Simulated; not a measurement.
# Cl on Pt(111): change of the work function, part 2 of 5

Aim: the work function of Pt(111) at several coverages of Cl (top site), and the dipole that each adsorbate carries.

Plane-wave DFT, PBEsol, built-in PAW (the session's first sound run).

So far, work function, upper face (eV): step 2 (the clean slab) 5.79.

## (3) Adsorbate added, k-mesh 6×6×1, coverage 0.25 ML

System of this step: Cl/Pt(111). The cell holds 17 atoms: 16 Pt and 1 Cl. Its edges and angles: a = 5.544 Å, b = 5.544 Å, c = 27.267 Å, α = 90.0°, β = 90.0°, γ = 60.0°. Vacuum lies along c.

The clean slab as it ended is repeated in the plane and the adsorbate is set on one face; the cell's size fixes the coverage, and the k-mesh shrinks with it to keep the sampling density about even. Adsorbate and upper layers relax, since the dipole depends on the height.

Contents of input.yaml:

```yaml
crystal:
  lattice:
    - [5.5437171645, 1.0e-10, 0.0]
    - [2.7718585822, 4.8009998959, 0.0]
    - [0.0, 0.0, 27.2674232515]
  atoms:
    - { symbol: Pt, position: [0.0, 0.0, 0.3300641911] }
    - { symbol: Pt, position: [0.1666666667, 0.1666666667, 0.4130648119] }
    - { symbol: Pt, position: [0.3333333333, 0.3333333333, 0.4951043729] }
    - { symbol: Pt, position: [0.0, 0.0, 0.5782879851] }
    - { symbol: Pt, position: [0.0, 0.5, 0.3300641911] }
    - { symbol: Pt, position: [0.1666666667, 0.6666666667, 0.4130648119] }
    - { symbol: Pt, position: [0.3333333333, 0.8333333333, 0.4951043729] }
    - { symbol: Pt, position: [0.0, 0.5, 0.5782879851] }
    - { symbol: Pt, position: [0.5, 0.0, 0.3300641911] }
    - { symbol: Pt, position: [0.6666666667, 0.1666666667, 0.4130648119] }
    - { symbol: Pt, position: [0.8333333333, 0.3333333333, 0.4951043729] }
    - { symbol: Pt, position: [0.5, 0.0, 0.5782879851] }
    - { symbol: Pt, position: [0.5, 0.5, 0.3300641911] }
    - { symbol: Pt, position: [0.6666666667, 0.6666666667, 0.4130648119] }
    - { symbol: Pt, position: [0.8333333333, 0.8333333333, 0.4951043729] }
    - { symbol: Pt, position: [0.5, 0.5, 0.5782879851] }
    - { symbol: Cl, position: [0.0, 0.0, 0.6699358089] }
kpoints:
  mp_grid: { grid: [6, 6, 1] }
hamiltonian:
  xc: pbesol
scf:
  occupations: { method: fermi_dirac, width: 0.1 }
  convergence: { dr2_threshold: 1.0e-08 }
efield:
  axis: 3
  dipole_correction: true
  ramp_position: 0.97
  ramp_width: 0.06
relax:
  f_tol: 0.02
  max_steps: 60
  constraints: [{ sites: [0, 1, 4, 5, 8, 9, 12, 13] }]
output:
  bader: true
  dos: { projected: true, e_range: [-8, 4] }
  write_potential: true
  write_density: true
  volumetric_format: npy
  elf: true
```

The run is started by

```console
> dft run input.yaml --threads 4 --pin off --max-ram 12288MiB --backend cpu --events-out ev --progress --plain --runs-dir out
```

Numbers of over 12 decimals in the logs are rounded to 6 here.

The program printed:

```text
[...]
Crystal: 17 atoms, lattice volume = 725.733 Å³
Basis set: ecut = 420 eV, 14239 PW (Γ), exchange–correlation on 80×80×384 points (8 copies of the dense FFT grid, shifted against one another)
Bands: 177, of which v1, the nominal top of the filled ones, is band 148 counted from 1 (147 counted from 0)
Symmetry: 6 space group operations
[...]
k-points: 7 of 36 (time reversal used)
[...]
SCF iter   1: F=—  HF=-199197.269812 eV  |F-HF|=—  |Δ(HF+E_count)|=         —  Δρ=7.65e-3  dr2=4.57e0  ethr=1.77e-3  p=-0.231 e·Å  D=-5.77e-2 V/Å  ΔV_dip=1.57 eV  dr2_dipole=1.82e0  V_vac-E_F(+/−)=6.84/5.27 eV  ⟨swp⟩=7.4  Hψ=5322  notcnv=0  defer=57
[...]
SCF iter  12: F=-199197.182175 eV  HF=-199197.182175 eV  |F-HF|=6.49e-9  |Δ(HF+E_count)|=   3.27e-8  Δρ=4.47e-7  dr2=4.20e-9  ethr=3.39e-12  p=-0.162 e·Å  D=-4.04e-2 V/Å  ΔV_dip=1.10 eV  dr2_dipole=2.93e-11  V_vac-E_F(+/−)=6.91/5.81 eV  ⟨swp⟩=17.1  Hψ=9896  notcnv=0
SCF 1 converged in 12 iterations: F = -199197.182175 eV  dr2 = 4.20e-9
[...]
relax step   1: F+E_penalty+E_count = -199197.18217500 eV  Δ(F+E_penalty+E_count) = +0.000e0 eV  max|allowed force component| = 1.818e0 eV/Å  Δτ_max = 0.0000 Å  (12 SCF iters, accepted)
[...]
SCF iter  12: F=-199197.434141 eV  HF=-199197.434141 eV  |F-HF|=5.01e-9  |Δ(HF+E_count)|=   1.75e-8  Δρ=4.11e-7  dr2=3.22e-9  ethr=3.39e-12  p=-0.093 e·Å  D=-2.31e-2 V/Å  ΔV_dip=0.63 eV  dr2_dipole=7.17e-12  V_vac-E_F(+/−)=6.43/5.80 eV  ⟨swp⟩=16.1  Hψ=9216  notcnv=0
SCF 2 converged in 12 iterations: F = -199197.434141 eV  dr2 = 3.22e-9
[...]
relax step   2: F+E_penalty+E_count = -199197.43414051 eV  Δ(F+E_penalty+E_count) = -2.520e-1 eV  max|allowed force component| = 1.126e-1 eV/Å  Δτ_max = 0.1901 Å  (12 SCF iters, accepted)
SCF iter   1: F=—  HF=-199197.439854 eV  |F-HF|=—  |Δ(HF+E_count)|=         —  Δρ=3.56e-3  dr2=3.96e-2  ethr=8.46e-4  p=-0.093 e·Å  D=-2.31e-2 V/Å  ΔV_dip=0.63 eV  dr2_dipole=4.04e-7  V_vac-E_F(+/−)=6.43/5.80 eV  ⟨swp⟩=3.0  Hψ=2247  notcnv=0  defer=84
[...]
SCF iter  11: F=-199197.432772 eV  HF=-199197.432772 eV  |F-HF|=4.25e-9  |Δ(HF+E_count)|=   2.62e-9  Δρ=4.23e-7  dr2=3.18e-9  ethr=3.39e-12  p=-0.101 e·Å  D=-2.53e-2 V/Å  ΔV_dip=0.69 eV  dr2_dipole=2.11e-10  V_vac-E_F(+/−)=6.49/5.80 eV  ⟨swp⟩=13.1  Hψ=9358  notcnv=0
SCF 3 converged in 11 iterations: F = -199197.432772 eV  dr2 = 3.18e-9
relax step   3: F+E_penalty+E_count = -199197.43277163 eV  Δ(F+E_penalty+E_count) = +1.369e-3 eV  max|allowed force component| = 1.807e-1 eV/Å  Δτ_max = 0.0584 Å  (11 SCF iters, rejected (line search))
SCF iter   1: F=—  HF=-199197.438888 eV  |F-HF|=—  |Δ(HF+E_count)|=         —  Δρ=1.94e-3  dr2=1.06e-2  ethr=3.82e-5  p=-0.101 e·Å  D=-2.53e-2 V/Å  ΔV_dip=0.69 eV  dr2_dipole=4.37e-4  V_vac-E_F(+/−)=6.49/5.80 eV  ⟨swp⟩=2.6  Hψ=2242  notcnv=0  defer=84
[...]
SCF iter  10: F=-199197.437871 eV  HF=-199197.437871 eV  |F-HF|=4.95e-9  |Δ(HF+E_count)|=   1.71e-8  Δρ=3.62e-7  dr2=2.29e-9  ethr=3.39e-12  p=-0.097 e·Å  D=-2.43e-2 V/Å  ΔV_dip=0.66 eV  dr2_dipole=6.63e-11  V_vac-E_F(+/−)=6.46/5.80 eV  ⟨swp⟩=13.1  Hψ=8364  notcnv=0
SCF 4 converged in 10 iterations: F = -199197.437871 eV  dr2 = 2.29e-9
relax step   4: F+E_penalty+E_count = -199197.43787074 eV  Δ(F+E_penalty+E_count) = -3.730e-3 eV  max|allowed force component| = 1.172e-2 eV/Å  Δτ_max = 0.0279 Å  (10 SCF iters, accepted)
NSCF: frozen V_eff on 7 k-points
[...]
SCF converged after 10 iterations
Free energy (F): -199197.437871 eV
[...]
Internal energy: -199196.549070 eV  (E = F + TS)
E sigma→0 (E₀):  -199196.993470 eV
Entropy (-TS):   -0.888801 eV (-52.282 meV/atom)
Fermi energy:    3.881620 eV
Dipole field:    D = -0.024247 V/Å  (p = -0.097246 e·Å, saw-weighted, corrected)
Work function:   Φ+ = 6.4603 eV   Φ− = 5.7991 eV
[...]
--- Forces (eV/Å), atoms counted from 1 ---
  atom   1  Pt     0.00000000     0.00000000    -0.03429053
  atom   2  Pt    -0.02186568    -0.01262415     0.09321932
  atom   3  Pt    -0.00000000    -0.00000000    -0.00506015
  atom   4  Pt    -0.00000000    -0.00000000     0.01171776
  atom   5  Pt     0.03750591    -0.02165404    -0.08065006
  atom   6  Pt    -0.00000000     0.02524831     0.09321932
  atom   7  Pt    -0.00093914     0.00054221     0.00129487
  atom   8  Pt    -0.00061331     0.00035409    -0.00052795
  atom   9  Pt    -0.00000000     0.04330809    -0.08065006
  atom  10  Pt     0.02186568    -0.01262415     0.09321932
  atom  11  Pt     0.00000000    -0.00108442     0.00129487
  atom  12  Pt     0.00000000    -0.00070819    -0.00052795
  atom  13  Pt    -0.03750591    -0.02165404    -0.08065006
  atom  14  Pt     0.00000000     0.00000000    -0.00671961
  atom  15  Pt     0.00093914     0.00054221     0.00129487
  atom  16  Pt     0.00061331     0.00035409    -0.00052795
  atom  17  Cl     0.00000000     0.00000000    -0.00565110
  max |Σ_I F_I| component: 4.90e-6 eV/Å
--- Band table (eV; the first three rows and the last of 7) ---
  k-point 0: bands = [... 144 lower, 4.1432, 4.1432, 4.3365, 4.3365, 4.4500, 4.4787, 4.4787, 4.4871, ... 25 higher]
  k-point 1: bands = [... 144 lower, 3.9388, 3.9511, 3.9665, 3.9882, 4.0974, 4.2078, 4.2114, 4.2301, ... 25 higher]
  k-point 2: bands = [... 144 lower, 3.5705, 3.6506, 3.8345, 3.8679, 3.9130, 3.9945, 4.1211, 4.1984, ... 25 higher]
  k-point 6: bands = [... 144 lower, 3.4377, 3.4398, 3.4517, 3.5257, 3.5889, 3.6067, 3.6479, 3.6589, ... 25 higher]
--- Relaxed structure (4 steps of the walk, 3 accepted, 0 SCFs on fresh bases) ---
  F+E_penalty+E_count = -199197.43787074 eV   max|allowed force component| = 1.172e-2 eV/Å
  atoms:
    - { symbol: Pt, position: [0.0, 0.0, 0.3300641911] }
    - { symbol: Pt, position: [0.166667, 0.166667, 0.4130648119] }
    - { symbol: Pt, position: [0.333333, 0.333333, 0.494692] }
    - { symbol: Pt, position: [-9.89665061562841e-19, 1.4844975923523906e-18, 0.581006] }
    - { symbol: Pt, position: [-2.7755575615628914e-17, 0.500000, 0.3300641911] }
    - { symbol: Pt, position: [0.166667, 0.666667, 0.4130648119] }
    - { symbol: Pt, position: [0.331321, 0.834340, 0.495337] }
    - { symbol: Pt, position: [-0.000419686, 0.500210, 0.577343] }
    - { symbol: Pt, position: [0.5, 0.0, 0.3300641911] }
    - { symbol: Pt, position: [0.666667, 0.166667, 0.4130648119] }
    - { symbol: Pt, position: [0.834340, 0.331321, 0.495337] }
    - { symbol: Pt, position: [0.500210, -0.000419686, 0.577343] }
    - { symbol: Pt, position: [0.500000, 0.500000, 0.3300641911] }
    - { symbol: Pt, position: [0.666667, 0.666667, 0.4130648119] }
    - { symbol: Pt, position: [0.834340, 0.834340, 0.495337] }
    - { symbol: Pt, position: [0.500210, 0.500210, 0.577343] }
    - { symbol: Cl, position: [2.165255669594389e-18, -3.247883504409365e-18, 0.663988] }
--- Bader charges: 17 sites ---
  site symbol  charge [e]  shift [e]
     0     Pt     -0.0499     0.0000
     1     Pt      0.0495     0.0000
     2     Pt      0.0487     0.0000
     3     Pt      0.1354     0.0024
     4     Pt     -0.0486     0.0000
     5     Pt      0.0495     0.0000
     6     Pt      0.0335     0.0000
     7     Pt      0.0045     0.0000
     8     Pt     -0.0486     0.0000
     9     Pt      0.0495     0.0000
    10     Pt      0.0336     0.0000
    11     Pt      0.0045     0.0000
    12     Pt     -0.0486     0.0000
    13     Pt      0.0393     0.0000
    14     Pt      0.0336     0.0000
    15     Pt      0.0045     0.0000
    16     Cl     -0.2903     0.0024
  estimated error of the sums over rays = 1.7e-4 e
```

The job ended after 3.7 min (4 threads of Intel Xeon Platinum 8259CL at 2.50GHz (Skylake/Cascade Lake), shared host; peak memory 3.1 GiB; 14 min of CPU time).

This run has no spin polarisation although its electron count is odd.

Step by step:

| step | energy less that of the first step (eV) | largest force component (eV/Å) |
| --- | --- | --- |
| 1 | 0.0000 | 1.8180 |
| 2 | -0.2520 | 0.1126 |
| 3 | -0.2506 | 0.1807 |
| 4 | -0.2557 | 0.0117 |

Relaxation step 3 was tried and not accepted.

Forces are held to the 6 operations that the run works with; a distortion that breaks them can't arise in this run.

The atoms that moved most (Å):

| atom | dx | dy | dz | length |
| --- | --- | --- | --- | --- |
| Cl17 | 0.000 | 0.000 | -0.162 | 0.162 |
| Pt4 | 0.000 | 0.000 | 0.074 | 0.074 |
| Pt16 | 0.002 | 0.001 | -0.026 | 0.026 |
| Pt12 | 0.000 | -0.002 | -0.026 | 0.026 |
| Pt8 | -0.002 | 0.001 | -0.026 | 0.026 |
| Pt15 | 0.008 | 0.005 | 0.006 | 0.012 |
| Pt7 | -0.008 | 0.005 | 0.006 | 0.012 |
| Pt11 | 0.000 | -0.010 | 0.006 | 0.012 |

Final coordinates:

```xyz
17
Lattice="5.5437 0.0000 0.0000 2.7719 4.8010 0.0000 0.0000 0.0000 27.2674" Properties=species:S:1:pos:R:3
Pt    0.0000    0.0000    9.0000
Pt    1.3859    0.8002   11.2632
Pt    2.7719    1.6003   13.4890
Pt    0.0000    0.0000   15.8425
Pt    1.3859    2.4005    9.0000
Pt    2.7719    3.2007   11.2632
Pt    4.1494    4.0057   13.5066
Pt    1.3842    2.4015   15.7427
Pt    2.7719    0.0000    9.0000
Pt    4.1578    0.8002   11.2632
Pt    5.5437    1.5907   13.5066
Pt    2.7719   -0.0020   15.7427
Pt    4.1578    2.4005    9.0000
Pt    5.5437    3.2007   11.2632
Pt    6.9380    4.0057   13.5066
Pt    4.1595    2.4015   15.7427
Cl    0.0000    0.0000   18.1052
```

Numbers from this step:

* energy at zero smearing: -199196.9935 eV
* work function, upper face: 6.460 eV
* work function, lower face: 5.799 eV
* dipole along the normal: -0.09725 e·Å
* step between the vacuum levels: 0.6612 eV

Running mean over 2.263 Å of the planar mean; the ramp of the sawtooth is left out. Table of electron's electrostatic potential energy less the Fermi level by z:

| z (Å) | electron's electrostatic potential energy less the Fermi level (eV) |
| --- | --- |
| 3.5 | 5.80 |
| 4.0 | 5.80 |
| 4.5 | 5.80 |
| 5.0 | 5.80 |
| 5.5 | 5.79 |
| 6.0 | 5.74 |
| 6.5 | 5.56 |
| 7.0 | 4.73 |
| 7.5 | 1.34 |
| 8.0 | -4.86 |
| 8.5 | -9.89 |
| 9.0 | -11.5 |
| 9.5 | -11.8 |
| 10.0 | -12.0 |
| 10.5 | -12.0 |
| 11.0 | -12.1 |
| 11.5 | -12.3 |
| 12.0 | -12.4 |
| 12.5 | -12.5 |
| 13.0 | -12.4 |
| 13.5 | -12.2 |
| 14.0 | -12.1 |
| 14.5 | -12.0 |
| 15.0 | -12.0 |
| 15.5 | -11.8 |
| 16.0 | -11.2 |
| 16.5 | -8.36 |
| 17.0 | -2.99 |
| 17.5 | 1.60 |
| 18.0 | 3.40 |
| 18.5 | 4.02 |
| 19.0 | 4.78 |
| 19.5 | 5.74 |
| 20.0 | 6.31 |
| 20.5 | 6.44 |
| 21.0 | 6.46 |
| 21.5 | 6.46 |
| 22.0 | 6.46 |
| 22.5 | 6.46 |
| 23.0 | 6.46 |
| 23.5 | 6.46 |
| 24.0 | 6.46 |

The density of states has structure finer than the step of the table below, so its rows give means over 0.25 eV, whole bins alone (the curve runs from -8 to 1.98 eV). Peaks (eV: height): -4.930: 46.3, -4.720: 47.3, -3.880: 48.0, -3.520: 45.5, -3.220: 49.7, -3.100: 58.5, -2.260: 67.4.

The density of states by energy, zero at the Fermi level; means over each step:

| energy (eV) | density of states (states/eV a cell) |
| --- | --- |
| -7.75 | 2.28 |
| -7.50 | 3.53 |
| -7.25 | 2.64 |
| -7.00 | 9.95 |
| -6.75 | 11.7 |
| -6.50 | 14.0 |
| -6.25 | 17.4 |
| -6.00 | 22.1 |
| -5.75 | 22.5 |
| -5.50 | 16.5 |
| -5.25 | 15.6 |
| -5.00 | 21.8 |
| -4.75 | 18.5 |
| -4.50 | 21.5 |
| -4.25 | 18.2 |
| -4.00 | 23.6 |
| -3.75 | 28.5 |
| -3.50 | 36.3 |
| -3.25 | 35.7 |
| -3.00 | 29.9 |
| -2.75 | 22.6 |
| -2.50 | 18.0 |
| -2.25 | 29.8 |
| -2.00 | 21.5 |
| -1.75 | 19.7 |
| -1.50 | 21.3 |
| -1.25 | 24.7 |
| -1.00 | 27.8 |
| -0.75 | 22.4 |
| -0.50 | 25.6 |
| -0.25 | 31.7 |
| 0.00 | 29.2 |
| 0.25 | 18.0 |
| 0.50 | 10.2 |
| 0.75 | 5.75 |
| 1.00 | 5.70 |
| 1.25 | 3.26 |
| 1.50 | 4.45 |
| 1.75 | 5.35 |

Projected DOS per atom over height of the atomic layer and energy from the Fermi level. Layers: Pt4 Pt4 Pt4 Pt4 Cl from below.

Ten even steps from '0' (0.02 states/eV) to '9' (2.38 states/eV), each cell a mean:
```
11110
00000
11010
33331
68861
75565
75477
74464
64454
65563
73353
97783
78885
45553
45553
44452
35430
47740
15520
13410
01100
00000
```
Columns: height of the atomic layer (Å) from 9 to 18.1; rows upwards: energy from the Fermi level (eV) from -7.96 to 1.95.

Electrostatic potential energy in the ca plane at fractional y = 0.000, with atoms of Pt and Cl within 0.2 Å of it. With pseudopotentials it is smooth inside the atoms' cores, unlike the true potential.

Ten even steps from '0' (-65 eV) to '9' (10 eV), each cell a mean:
```
00489999999999997200058632269999999999999999
24799888999888898632479865689999999999999999
78898766898766899877899998999999999999999999
89998645788645789988999999999999999999999999
78898766898766899877899999999999999999999999
24789888999888898522589999999999999999999999
00489999999999997100169999999999999999999999
00489999999999996100169999999999999999999999
02689988999988997300379999999999999999999999
56898877899877898755789999999999999999999999
88998656888755789988999999999999999999999999
88998656888755789988899999999999999999999999
56898877899877899755689987799999999999999999
01689988999988998410268743479999999999999999
00489999999999997200048521259999999999999999
```
Columns run along c (16.0 Å, from fractional 0.33 to 0.92 of the cell; values clipped at the 3rd and 97th percentile), rows up along a (5.5 Å). Atoms in or near the plane, at fractional coordinates: Pt at (0.33, 0.00), Pt at (0.58, 0.00), Pt at (0.33, 0.50), Pt at (0.58, 0.50), Cl at (0.66, 0.00).

ELF in the ca plane at fractional y = 0.000, with atoms of Pt and Cl within 0.2 Å of it. It is the smooth field of the valence electrons, not physical close to the nuclei.

Values, 8 rows by 16 columns, each cell a mean:
```
0.56 0.26 0.25 0.19 0.25 0.25 0.49 0.50 0.60 0.78 0.55 0.04 0.00 0.00 0.00 0.00
0.29 0.26 0.38 0.27 0.38 0.28 0.28 0.28 0.35 0.78 0.41 0.03 0.00 0.00 0.00 0.00
0.34 0.26 0.34 0.25 0.34 0.26 0.33 0.31 0.09 0.19 0.11 0.01 0.00 0.00 0.00 0.00
0.61 0.26 0.24 0.16 0.23 0.26 0.59 0.54 0.14 0.01 0.00 0.00 0.00 0.00 0.00 0.00
0.56 0.26 0.25 0.19 0.25 0.25 0.54 0.50 0.13 0.02 0.01 0.00 0.00 0.00 0.00 0.00
0.29 0.26 0.38 0.27 0.37 0.28 0.28 0.27 0.11 0.36 0.19 0.01 0.00 0.00 0.00 0.00
0.34 0.26 0.34 0.26 0.34 0.27 0.33 0.33 0.46 0.85 0.47 0.03 0.00 0.00 0.00 0.00
0.61 0.26 0.24 0.16 0.24 0.25 0.52 0.54 0.61 0.66 0.56 0.04 0.00 0.00 0.00 0.00
```
Columns run along c (16.0 Å, from fractional 0.33 to 0.92 of the cell), rows up along a (5.5 Å). Atoms in or near the plane, at fractional coordinates: Pt at (0.33, 0.00), Pt at (0.58, 0.00), Pt at (0.33, 0.50), Pt at (0.58, 0.50), Cl at (0.66, 0.00).

Valence density in the ca plane at fractional y = 0.000, with atoms of Pt and Cl within 0.2 Å of it. It is the smooth field of the valence electrons, not physical close to the nuclei.

Values in units of 1e0 e/Å³, 8 rows by 16 columns, each cell a mean:
```
5.0 0.4 0.4 0.2 0.4 0.3 3.9 4.2 0.9 1.3 0.2 0.0 0.0 0.0 0.0 0.0
0.6 0.5 1.3 0.5 1.3 0.5 0.5 0.5 0.2 0.3 0.1 0.0 0.0 0.0 0.0 0.0
1.2 0.4 1.0 0.4 1.0 0.5 1.1 0.8 0.1 0.0 0.0 0.0 0.0 0.0 0.0 0.0
6.7 0.4 0.3 0.2 0.3 0.4 6.2 4.7 0.1 0.0 0.0 0.0 0.0 0.0 0.0 0.0
5.0 0.4 0.4 0.2 0.4 0.4 4.6 3.5 0.1 0.0 0.0 0.0 0.0 0.0 0.0 0.0
0.6 0.5 1.3 0.4 1.3 0.5 0.6 0.4 0.1 0.1 0.0 0.0 0.0 0.0 0.0 0.0
1.2 0.4 1.0 0.4 1.0 0.5 1.0 1.0 0.4 0.7 0.1 0.0 0.0 0.0 0.0 0.0
6.7 0.4 0.3 0.2 0.3 0.3 5.1 5.5 1.1 1.2 0.3 0.0 0.0 0.0 0.0 0.0
```
Columns run along c (16.0 Å, from fractional 0.33 to 0.92 of the cell), rows up along a (5.5 Å). Atoms in or near the plane, at fractional coordinates: Pt at (0.33, 0.00), Pt at (0.58, 0.00), Pt at (0.33, 0.50), Pt at (0.58, 0.50), Cl at (0.66, 0.00).

The relaxation took 4 steps and lowered the energy by 0.26 eV; the largest force on the free atoms ends at 0.012 eV/Å.

By hand: a sheet of dipoles makes a step −p/(ε₀A) in the electron's potential. With e/ε₀ = 180.95 V·Å, p = -0.09725 e·Å and A = 26.62 Å², that is −180.95 × (-0.09725) / 26.62 = +0.661 eV, and the two vacuum levels of the run differ by +0.661 eV.

The covered face has 6.46 eV, +0.67 eV against the clean one; the bare back face has moved by +0.02 eV, a measure of how thin the slab is.

(Continued in part 3 of 5.)

[Logs are printed without paths, hosts, clocks, repeated set-up lines and the standing remarks that a program may print on its own settings, such as how far it seeks lower states.]

[Hosts, paths, dates, database ids (printed as entryN), source tags and the programs' standing remarks are cut or masked in the printed files.]

[Maps of the electrostatic potential energy from the program leave out the sawtooth potential of an applied field or a dipole correction, so their vacuum need not be flat; planar profiles and work functions include it.]

[The density of states shown here was stored with 400 of the rows of the run's finer table, so its peaks can read low, often by over a quarter, or be missed, and its means over a window can be off by a tenth or more.]
